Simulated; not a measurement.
# Rh(100) + 1 layer Pt(100) / 4.0 Å vacuum / Rh(100) under bias

Aim: the current through Rh(100) + 1 layer Pt(100) / 4.0 Å vacuum / Rh(100) against voltage, with the density solved under bias.

Method: plane-wave DFT, PBE, PAW files; density and current solved under bias between two reservoirs (Landauer), atoms on ideal sites; PAW set soft_1.

## 1. Set-up

The cell holds 27 atoms: 26 Rh and 1 Pt. Its edges and angles: a = 2.689 Å, b = 2.689 Å, c = 65.631 Å, α = 90.0°, β = 90.0°, γ = 90.0°. It derives from Rh and Pt. Regions: left lead, 14 atoms (13 Rh and 1 Pt); right lead, 13 atoms (13 Rh). Vacuum lies along c.

## 2. Current against voltage

The density is solved on a 7×7 mesh with one point along the slab's normal, since vacuum closes the cell; the transmission takes a finer 16×16 mesh, because tunnelling weighs small parts of the zone. The current is taken at 300 K, and the energy step of 0.036 eV resolves that Fermi function; the density is filled with the wider smearing of 0.1 eV, which the coarser mesh needs. The outer part of each lead acts as a reservoir. Both signs of the bias are run because the two electrodes differ.

Input file input.yaml:

```yaml
crystal:
  lattice:
    - [2.6891977995, 0.0, 0.0]
    - [0.0, 2.6891977995, 0.0]
    - [0.0, 0.0, 65.630582501]
  atoms:
    - { symbol: Rh, position: [0.0, 0.0, 0.1066575937] }
    - { symbol: Rh, position: [0.5, 0.5, 0.135631129] }
    - { symbol: Rh, position: [0.0, 0.0, 0.1646046643] }
    - { symbol: Rh, position: [0.5, 0.5, 0.1935781996] }
    - { symbol: Rh, position: [0.0, 0.0, 0.2225517349] }
    - { symbol: Rh, position: [0.5, 0.5, 0.2515252702] }
    - { symbol: Rh, position: [0.0, 0.0, 0.2804988056] }
    - { symbol: Rh, position: [0.5, 0.5, 0.3094723409] }
    - { symbol: Rh, position: [0.0, 0.0, 0.3384458762] }
    - { symbol: Rh, position: [0.5, 0.5, 0.3674194115] }
    - { symbol: Rh, position: [0.0, 0.0, 0.3963929468] }
    - { symbol: Rh, position: [0.5, 0.5, 0.4253664822] }
    - { symbol: Rh, position: [0.0, 0.0, 0.4543400175] }
    - { symbol: Pt, position: [0.5, 0.5, 0.4847127862] }
    - { symbol: Rh, position: [0.5, 0.5, 0.5456599825] }
    - { symbol: Rh, position: [0.0, 0.0, 0.5746335178] }
    - { symbol: Rh, position: [0.5, 0.5, 0.6036070532] }
    - { symbol: Rh, position: [0.0, 0.0, 0.6325805885] }
    - { symbol: Rh, position: [0.5, 0.5, 0.6615541238] }
    - { symbol: Rh, position: [0.0, 0.0, 0.6905276591] }
    - { symbol: Rh, position: [0.5, 0.5, 0.7195011944] }
    - { symbol: Rh, position: [0.0, 0.0, 0.7484747298] }
    - { symbol: Rh, position: [0.5, 0.5, 0.7774482651] }
    - { symbol: Rh, position: [0.0, 0.0, 0.8064218004] }
    - { symbol: Rh, position: [0.5, 0.5, 0.8353953357] }
    - { symbol: Rh, position: [0.0, 0.0, 0.864368871] }
    - { symbol: Rh, position: [0.5, 0.5, 0.8933424063] }
kpoints:
  mp_grid: { grid: [7, 7, 1] }
hamiltonian:
  xc: pbe
  pseudopotentials: { kind: paw, paw: { folder: soft_1 } }
scf:
  occupations: { method: fermi_dirac, width: 0.1 }
  max_iter: 80
output:
  current_voltage:
    leads: [[5, 7], [19, 21]]
    bias: [0.5, -0.5, 1.0, -1.0]
    kmesh: [16, 16]
    de: 0.036
    electrode_ends: [13, 14]
  write_potential: true
  write_density: true
  volumetric_format: npy
  elf: true
```

Launch:

```
$ dft run input.yaml --threads 4 --pin off --max-ram 15360MiB --backend cpu --events-out ev --progress --plain --runs-dir out
```

Numbers of over 12 decimals in the logs are rounded to 6 here.

The program printed:

```text
Engine: dft, aarch64-unknown-linux-gnu
Pseudopotentials: kind: paw
Pseudopotential: Rh, paw, valence charge 17, recommended cutoff 420 eV (normal), soft_1/Rh.paw
Pseudopotential: Pt, paw, valence charge 18, recommended cutoff 420 eV (normal), soft_1/Pt.paw
Functional definition: PBE
  parameter kappa = 0.804
  parameter beta = 0.066725
  exchange = pbe_x(kappa = kappa, mu = beta*pi^2/3)
  correlation = pbe_c(beta = beta)
Crystal: 27 atoms, lattice volume = 474.626 Å³
Basis set: ecut = 420 eV, 9399 PW (Γ)
Bands: 276, of which v1, the nominal top of the filled ones, is band 230 counted from 1 (229 counted from 0)
Symmetry: 8 space group operations
Space group: P4mm (ITA 99), of the structure as read, at distance tolerance 7.8e-5 Å
k-points: 10 of 49
Non-local potential: Rh, projectors of the file, l = 0: 3, l = 1: 2, l = 2: 2, l = 3: 1
Non-local potential: Pt, projectors of the file, l = 0: 3, l = 1: 2, l = 2: 2, l = 3: 1
PAW form: soft (Blöchl's): semilocal exchange-correlation on the pseudo side does not see the compensation charge
PAW one-centre angular grid: Rh, 590 points (default); XC on 64 Gauss nodes
PAW one-centre angular grid: Pt, 590 points (default); XC on 64 Gauss nodes
Initial density: superposition of atomic densities (neutral atoms: chi_scale 0, normalization atom)
Initial wavefunctions: pseudopotential atomic-orbital guess
Functional: x = pbe(κ = 0.804, μ = 0.219515), c = pbe(β = 0.066725)
SCF iter   1: F=—  HF=-179011.102999 eV  |F-HF|=—  |Δ(HF+E_count)|=         —  Δρ=9.59e-2  dr2=1.52e2  ethr=3.10e-3  ⟨swp⟩=6.1  Hψ=9351  notcnv=0  defer=65
preconditioner: auto → LDOS  [metal: Δε(μ)=0.014 eV  Ē_g=6.149 eV  σ=0.100 eV  W_gap=0.03  n_scr=172 (ndim 8)  ℏωp=26.6 eV  f_vac=0.188  D(μ)=29.51/eV (n_scr^D=326)  β→1.0]
SCF iter   2: F=—  HF=-179020.517618 eV  |F-HF|=—  |Δ(HF+E_count)|=    9.41e0  Δρ=1.26e-1  dr2=7.71e1  ethr=3.10e-3  ⟨swp⟩=3.2  Hψ=7330  notcnv=0  defer=95
SCF iter   3: F=—  HF=-178999.239113 eV  |F-HF|=—  |Δ(HF+E_count)|=    2.13e1  Δρ=2.68e-2  dr2=3.16e0  ethr=3.10e-3  ⟨swp⟩=2.1  Hψ=5688  notcnv=0  defer=129
SCF iter   4: F=—  HF=-178998.305501 eV  |F-HF|=—  |Δ(HF+E_count)|=   9.34e-1  Δρ=3.81e-3  dr2=2.32e-1  ethr=6.88e-4  ⟨swp⟩=3.7  Hψ=6538  notcnv=0  defer=126
SCF iter   5: F=—  HF=-178998.285245 eV  |F-HF|=—  |Δ(HF+E_count)|=   2.03e-2  Δρ=1.33e-3  dr2=5.38e-2  ethr=5.04e-5  ⟨swp⟩=2.1  Hψ=3972  notcnv=0  defer=124
SCF iter   6: F=—  HF=-178998.283272 eV  |F-HF|=—  |Δ(HF+E_count)|=   1.97e-3  Δρ=5.81e-4  dr2=7.39e-3  ethr=1.17e-5  ⟨swp⟩=2.0  Hψ=3836  notcnv=0  defer=124
SCF iter   7: F=—  HF=-178998.282916 eV  |F-HF|=—  |Δ(HF+E_count)|=   3.57e-4  Δρ=2.08e-4  dr2=7.12e-4  ethr=1.61e-6  ⟨swp⟩=2.0  Hψ=3811  notcnv=0  defer=124
SCF iter   8: F=—  HF=-178998.282859 eV  |F-HF|=—  |Δ(HF+E_count)|=   5.69e-5  Δρ=9.85e-5  dr2=2.19e-4  ethr=1.55e-7  ⟨swp⟩=2.1  Hψ=3857  notcnv=0  defer=124
SCF iter   9: F=—  HF=-178998.282834 eV  |F-HF|=—  |Δ(HF+E_count)|=   2.45e-5  Δρ=2.91e-5  dr2=1.17e-5  ethr=4.76e-8  ⟨swp⟩=1.5  Hψ=2869  notcnv=0  defer=124
SCF iter  10: F=—  HF=-178998.283415 eV  |F-HF|=—  |Δ(HF+E_count)|=   5.81e-4  Δρ=8.30e-6  dr2=9.06e-7  ethr=2.54e-9  ⟨swp⟩=2.0  Hψ=4069  notcnv=0  defer=124
SCF iter  11: F=—  HF=-178998.283415 eV  |F-HF|=—  |Δ(HF+E_count)|=   1.47e-7  Δρ=2.94e-6  dr2=2.25e-7  ethr=1.97e-10  ⟨swp⟩=2.6  Hψ=4521  notcnv=0  defer=124
SCF iter  12: F=-178998.283415 eV  HF=-178998.283415 eV  |F-HF|=9.02e-9  |Δ(HF+E_count)|=   6.08e-9  Δρ=1.04e-6  dr2=1.68e-8  ethr=2.17e-11  ⟨swp⟩=11.4  Hψ=8284  notcnv=0
SCF 1 converged in 12 iterations: F = -178998.283415 eV  dr2 = 1.68e-8
  greatest PAW one-centre occupation: 1.000 electrons in one spin orbital (limit 2), on the Pt atom at site 13 (counted from 0), in its partial waves of l = 0
bias +0 V, iteration  1: dr2 3.94e-2 eV, mean Fermi level 16.5204 eV
bias +0 V, iteration  2: dr2 4.88e-3 eV, mean Fermi level 16.5214 eV
bias +0 V, iteration  3: dr2 2.07e-4 eV, mean Fermi level 16.5202 eV
bias +0 V, iteration  4: dr2 7.56e-6 eV, mean Fermi level 16.5223 eV
bias +0 V, iteration  5: dr2 2.25e-6 eV, mean Fermi level 16.5234 eV
bias +0 V, iteration  6: dr2 2.77e-7 eV, mean Fermi level 16.5236 eV
bias +0 V, iteration  7: dr2 3.64e-8 eV, mean Fermi level 16.5236 eV
bias +0.5 V, iteration  1: dr2 1.46e3 eV, mean Fermi level 16.5002 eV
bias +0.5 V, iteration  2: dr2 9.40e1 eV, mean Fermi level 16.5277 eV
bias +0.5 V, iteration  3: dr2 7.11e0 eV, mean Fermi level 16.5188 eV
bias +0.5 V, iteration  4: dr2 3.53e-1 eV, mean Fermi level 16.5212 eV
bias +0.5 V, iteration  5: dr2 4.69e-3 eV, mean Fermi level 16.5213 eV
bias +0.5 V, iteration  6: dr2 8.57e-4 eV, mean Fermi level 16.5213 eV
bias +0.5 V, iteration  7: dr2 8.95e-4 eV, mean Fermi level 16.5202 eV
bias +0.5 V, iteration  8: dr2 1.43e-5 eV, mean Fermi level 16.5208 eV
bias +0.5 V, iteration  9: dr2 4.88e-6 eV, mean Fermi level 16.5208 eV
bias +0.5 V, iteration 10: dr2 3.22e-7 eV, mean Fermi level 16.5207 eV
bias +0.5 V, iteration 11: dr2 1.91e-8 eV, mean Fermi level 16.5207 eV
bias -0.5 V, iteration  1: dr2 2.81e0 eV, mean Fermi level 16.5364 eV
bias -0.5 V, iteration  2: dr2 4.71e-1 eV, mean Fermi level 16.5371 eV
bias -0.5 V, iteration  3: dr2 6.54e-3 eV, mean Fermi level 16.5368 eV
bias -0.5 V, iteration  4: dr2 4.05e-4 eV, mean Fermi level 16.5369 eV
bias -0.5 V, iteration  5: dr2 3.83e-4 eV, mean Fermi level 16.5356 eV
bias -0.5 V, iteration  6: dr2 7.21e-5 eV, mean Fermi level 16.5360 eV
[...]
bias -1 V, iteration  4: dr2 8.57e-3 eV, mean Fermi level 16.5520 eV
bias -1 V, iteration  5: dr2 7.62e-3 eV, mean Fermi level 16.5480 eV
bias -1 V, iteration  6: dr2 1.92e-3 eV, mean Fermi level 16.5493 eV
bias -1 V, iteration  7: dr2 2.36e-4 eV, mean Fermi level 16.5500 eV
bias -1 V, iteration  8: dr2 7.76e-5 eV, mean Fermi level 16.5499 eV
bias -1 V, iteration  9: dr2 1.03e-5 eV, mean Fermi level 16.5497 eV
bias -1 V, iteration 10: dr2 7.41e-7 eV, mean Fermi level 16.5498 eV
bias -1 V, iteration 11: dr2 6.61e-8 eV, mean Fermi level 16.5498 eV
transmission: 207 of 2070 steps passed
transmission: 414 of 2070 steps passed
[...]
transmission: 2070 of 2070 steps passed
WARN: The output density's exchange-correlation potential varies sharply where the density is thin. Do not read a vacuum level from v_tot or v_xc, or from such a field of the output density. On a cell that repeats whose density bears no net charge and no dipole along the vacuum's axis use v_es (v_loc + v_h of the components); under efield.dipole_correction with no amplitude use v_es + v_field, which holds any externa [...]
SCF converged after 12 iterations
Free energy (F): -178998.283415 eV
Harris-Foulkes:  -178998.283415 eV  (|F-HF|=9.02e-9)
Internal energy: -178997.151598 eV  (E = F + TS)
E sigma→0 (E₀):  -178997.717507 eV
Entropy (-TS):   -1.131817 eV (-41.919 meV/atom)
Fermi energy:    16.519258 eV
--- Per-component energies (eV) ---
  E_band       = -5013.778774
  E_kinetic    = 14562.712960
  E_local      = -888486.025101  (includes V_loc(G=0)·N_el)
  E_nonlocal   = 7961.377401
  E_hartree    = 437815.720505
  E_xc         = -5475.288545
  E_vxc        = -6850.169465  (∫ρ·V_xc dr)
  E_paw        = -103171.915092  (= ΣΔE_a)
  E_vpaw       = -7833.034839  (= ΣTr[D̂ρ^β])
  E_aug_tail   = 0.003289  (compensation charges beyond the density's cutoff)
  E_ewald      = 357796.262985
  E_smearing   = -1.131817  (= −TS)
  E_closure    = 0.000000  (closes the sum)
  Σ components = -178998.283415   (vs F -178998.283415, Δ=0.00e0)
--- Band table (eV; the first three rows and the last of 10) ---
  k-point 0: bands = [... 226 lower, 16.1855, 16.2112, 16.2112, 16.2590, 16.2802, 16.2802, 16.3731, 16.4135, ... 42 higher]
  k-point 1: bands = [... 226 lower, 15.8239, 15.8645, 15.8764, 15.8831, 15.9601, 15.9650, 16.1099, 16.1337, ... 42 higher]
  k-point 2: bands = [... 226 lower, 15.9898, 16.0380, 16.0511, 16.0719, 16.1022, 16.1583, 16.1626, 16.1701, ... 42 higher]
  k-point 9: bands = [... 226 lower, 17.1851, 17.1852, 17.1882, 17.1886, 17.1931, 17.1936, 17.2017, 17.2117, ... 42 higher]
--- Current–voltage curve ---
  leads      : [5, 7] from 7.00 to 29.82 and [19, 21] from 35.81 to 58.63 Å, reservoirs outside 21.52 and 44.11
  electrodes : end at 31.81 and 35.81 Å
  density    : 289 bands, filled at a thermal energy of 1.000e-1 eV; current at 300 K
  bias (V)   current (A)   every other point   every other energy   edges, levels   drop (V)   electrons moved   misfit (meV)   iterations
        +0      0.0000e0            0.0000e0             0.0000e0        0.0000e0     +0.000            0.00e0           19.3   7
      +0.5     1.5140e-5           1.4058e-5            1.5147e-5       8.1769e-8     +0.421           6.86e-3           28.9   11
      -0.5    -1.3665e-5          -1.3507e-5           -1.3676e-5       9.8436e-8     -0.422          -6.75e-3           34.9   9
        +1     2.4529e-5           2.2683e-5            2.4485e-5       1.1092e-7     +0.865           1.36e-2           44.3   11
        -1    -2.3322e-5          -2.2565e-5           -2.3329e-5       3.3526e-7     -0.865          -1.44e-2           52.3   11
  At 0 V the conductance is 3.2111e-5 S, 4.4402e14 S/m².
```

Wall time 21 min (4 threads of Arm Neoverse V2, shared host); peak memory 3.6 GiB.

Reading the cycles: dr2 is the Hartree energy of the density residual (eV), the measure of convergence; HF is the Harris–Foulkes estimate of the energy, which meets the free energy F at convergence.

This step gave:

| Quantity | Value |
| --- | --- |
| free energy | -178998.2834 eV |
| energy at zero smearing | -178997.7175 eV |
| Fermi energy | 16.52 eV |
| conductance at 0 V | 4.44e14 S/m² |
| conductance at 0 V per cell | 0.4144 G₀ |
| current at 0.5 V | 1.51e-5 A |
| voltage drop at 0.5 V | 0.4209 V |
| current at -0.5 V | -1.37e-5 A |
| voltage drop at -0.5 V | -0.4219 V |
| current at 1 V | 2.45e-5 A |
| voltage drop at 1 V | 0.8647 V |
| current at -1 V | -2.33e-5 A |
| voltage drop at -1 V | -0.8652 V |
| cell area | 7.232 Å² |
| I/V at the lowest positive bias, per cell | 0.3908 G₀ |

Cell area 7.232 Å². Current through one cell, I against bias:

| bias (V) | current through one cell, I (μA) |
| --- | --- |
| -1.000 | -23.3 |
| -0.500 | -13.7 |
| 0.000 | 0 |
| 0.500 | 15.1 |
| 1.000 | 24.5 |

Curves for up to five of the biases; the window between the two Fermi levels is ±V/2. Transmission per spin, zone mean against energy, zero at the mean Fermi level; read off at these points:

| energy (eV) | 0 V | 0.5 V | -0.5 V | 1 V | -1 V |
| --- | --- | --- | --- | --- | --- |
| -0.792 | - | - | - | 0.332 | 0.231 |
| -0.720 | - | - | - | 0.274 | 0.250 |
| -0.648 | - | - | - | 0.286 | 0.250 |
| -0.540 | - | 0.363 | 0.324 | 0.364 | 0.280 |
| -0.468 | - | 0.378 | 0.322 | 0.334 | 0.285 |
| -0.396 | - | 0.367 | 0.354 | 0.330 | 0.338 |
| -0.324 | - | 0.412 | 0.307 | 0.395 | 0.325 |
| -0.252 | 0.441 | 0.353 | 0.371 | 0.365 | 0.313 |
| -0.144 | 0.420 | 0.394 | 0.386 | 0.369 | 0.273 |
| -0.072 | 0.412 | 0.438 | 0.366 | 0.341 | 0.281 |
| -0.036 | 0.423 | 0.402 | 0.368 | 0.327 | 0.290 |
| 0.000 | 0.413 | 0.422 | 0.368 | 0.303 | 0.288 |
| 0.072 | 0.425 | 0.394 | 0.359 | 0.322 | 0.313 |
| 0.144 | 0.427 | 0.371 | 0.312 | 0.315 | 0.301 |
| 0.216 | 0.420 | 0.364 | 0.320 | 0.274 | 0.316 |
| 0.252 | 0.405 | 0.374 | 0.319 | 0.275 | 0.311 |
| 0.324 | - | 0.336 | 0.317 | 0.255 | 0.301 |
| 0.396 | - | 0.280 | 0.271 | 0.258 | 0.276 |
| 0.468 | - | 0.274 | 0.291 | 0.272 | 0.298 |
| 0.540 | - | 0.258 | 0.283 | 0.272 | 0.303 |
| 0.648 | - | - | - | 0.268 | 0.288 |
| 0.720 | - | - | - | 0.263 | 0.286 |
| 0.792 | - | - | - | 0.258 | 0.278 |

The open channels of the leads at 0 V, zone mean by energy, zero at the Fermi level:

| energy (eV) | channels left | channels right |
| --- | --- | --- |
| -0.288 | 1.89 | 1.89 |
| -0.252 | 1.92 | 1.89 |
| -0.216 | 1.98 | 1.98 |
| -0.180 | 2.08 | 2.05 |
| -0.144 | 2.11 | 2.11 |
| -0.108 | 2.23 | 2.23 |
| -0.072 | 2.23 | 2.30 |
| -0.036 | 2.30 | 2.30 |
| 0.000 | 2.33 | 2.33 |
| 0.036 | 2.27 | 2.27 |
| 0.072 | 2.25 | 2.23 |
| 0.108 | 2.30 | 2.28 |
| 0.144 | 2.28 | 2.28 |
| 0.180 | 2.14 | 2.20 |
| 0.216 | 2.36 | 2.36 |
| 0.252 | 2.42 | 2.42 |
| 0.288 | 2.42 | 2.42 |

Table of Hartree potential energy less that at 0 V, planar mean by z:

| z (Å) | 0.5 V (eV) | -0.5 V (eV) | 1 V (eV) | -1 V (eV) |
| --- | --- | --- | --- | --- |
| 0 | -0.00176 | 0.0128 | 0.00157 | 0.0305 |
| 5 | 0.224 | -0.212 | 0.454 | -0.421 |
| 10 | 0.244 | -0.234 | 0.494 | -0.469 |
| 15 | 0.230 | -0.222 | 0.470 | -0.451 |
| 20 | 0.210 | -0.207 | 0.430 | -0.427 |
| 25 | 0.185 | -0.198 | 0.381 | -0.413 |
| 30 | 0.177 | -0.203 | 0.348 | -0.424 |
| 35 | -0.188 | 0.154 | -0.399 | 0.336 |
| 40 | -0.208 | 0.193 | -0.434 | 0.406 |
| 45 | -0.220 | 0.223 | -0.449 | 0.455 |
| 50 | -0.230 | 0.242 | -0.466 | 0.492 |
| 55 | -0.250 | 0.260 | -0.498 | 0.523 |
| 60 | -0.245 | 0.256 | -0.489 | 0.516 |
| 65 | -0.0309 | 0.0418 | -0.0569 | 0.0888 |

ELF in the ca plane at fractional y = 0.500, with atoms of Rh and Pt within 0.2 Å of it. It is the smooth field of the valence electrons, not physical close to the nuclei.

Ten even steps from '0' (0.06) to '9' (0.75), each cell a mean:
```
32222223222322222322222223332000012222222223
22355322222224542222223355532100013554222222
23688632222247875221123677653100126887422122
24899842111269996211124677763200137998521112
23799742112258986211124677753100137898522112
22467522222236763222223466642100024675322222
22233222222223332222222334332100012332222222
33222233332332222322222233332000122222222223
```
Columns run along c (16.0 Å, from fractional 0.35 to 0.59 of the cell), rows up along a (2.7 Å). Atoms in or near the plane, at fractional coordinates: Rh at (0.37, 0.50), Rh at (0.43, 0.50), Pt at (0.48, 0.50), Rh at (0.55, 0.50).

Valence density in the ca plane at fractional y = 0.500, with atoms of Rh and Pt within 0.2 Å of it. It is the smooth field of the valence electrons, not physical close to the nuclei.

Ten even steps from '0' (0 e/Å³) to '9' (13 e/Å³), each cell a mean:
```
00000000000000000000000000000000000000000000
00011000000001210000000012100000000121000000
00255200000014641000000245310000001463000000
00489400000026972000000378510000003796100000
00377300000015861000000267410000002685100000
00133100000002320000000123200000000232000000
00000000000000000000000000000000000000000000
00000000000000000000000000000000000000000000
```
Columns run along c (16.0 Å, from fractional 0.35 to 0.59 of the cell), rows up along a (2.7 Å). Atoms in or near the plane, at fractional coordinates: Rh at (0.37, 0.50), Rh at (0.43, 0.50), Pt at (0.48, 0.50), Rh at (0.55, 0.50).

Electrostatic potential energy in the ca plane at fractional y = 0.500, with atoms of Rh and Pt within 0.2 Å of it. With pseudopotentials it is smooth inside the atoms' cores, unlike the true potential.

Ten even steps from '0' (-58 eV) to '9' (21 eV), each cell a mean:
```
99988999999998889999999988899999999888999999
98744689999985458999999744589999997546899999
97311379999952015899998410269999985102699999
97200169999840004899997300158999983001599999
97300279999851004899998300159999984001699999
98532589999974237999998632479999996324799999
99877899999987778999999876799999998778999999
99999999999999999999999999999999999999999999
```
Columns run along c (16.0 Å, from fractional 0.35 to 0.59 of the cell; values clipped at the 3rd and 97th percentile), rows up along a (2.7 Å). Atoms in or near the plane, at fractional coordinates: Rh at (0.37, 0.50), Rh at (0.43, 0.50), Pt at (0.48, 0.50), Rh at (0.55, 0.50).

The biased cycles converged, and the potential of a lead differs from one period to the next by at most 52 meV, more than the few hundredths of an eV wanted.

By hand: at 1 V the transmission averages 0.317 per spin between −V/2 and V/2, so I ≈ G0 T V = 7.748×10⁻⁵ S × 0.317 × 1 V = 2.5e-5 A, against 2.5e-5 A from the program's sum.

## 3. Slope of the curve

This step: plane-wave DFT, PBE, PAW files; density and current solved under bias between two reservoirs (Landauer), differences of the sweep; PAW set soft_1.

The dI/dV by differences by bias:

| bias (V) | dI/dV by differences (G0 a cell) |
| --- | --- |
| -0.750 | 0.249 |
| -0.250 | 0.353 |
| 0.250 | 0.391 |
| 0.750 | 0.242 |

Rectification, by row:

| \|V\| (V) | I(+V) / \|I(-V)\| |
| --- | --- |
| 0.5 | 1.108 |
| 1 | 1.052 |

## 4. Outcome

- conductance at 0 V: 4.4e14 S/m²
- current density at -1 V: -3.22e14 A/m²
- current density at -0.5 V: -1.89e14 A/m²
- current density at 0.5 V: 2.09e14 A/m²
- current density at 1 V: 3.39e14 A/m²
- voltage drop at 1 V: 0.865 V

What this shows: The junction passes 3.4e14 A/m² at 1 V and has a conductance of 4.4e14 S/m² at 0 V. With 0.41 G0 per surface cell the junction passes 18 % of the leads' 2.3 channels, far from deep tunnelling. 86.5 % of the bias falls between the cuts in the two leads at 1 V, the rest at the reservoirs. From 0.5 to 1 V in size, I/V changes by a factor of 0.81 on the positive branch (sublinear) and 0.85 on the negative one (near linear). At ±1 V the two directions differ by 5.2 % (0.52 % on the half mesh), too little to show a rectification. The leads' potential fails to repeat by up to 52 meV, more than the few hundredths of an eV wanted. On every other k-point the current differs by up to 7.5 % (at 1 V), a sign, though no proof, that the mesh serves. Spin-orbit coupling is left out, which matters for Pt. Pt(100) is compressed by 3.0 % in plane to fit Rh(100).

[Logs are printed without paths, hosts, clocks, repeated set-up lines and the standing remarks that a program may print on its own settings, such as how far it seeks lower states.]

[Hosts, paths, dates, database ids (printed as entryN), source tags and the programs' standing remarks are cut or masked in the printed files.]
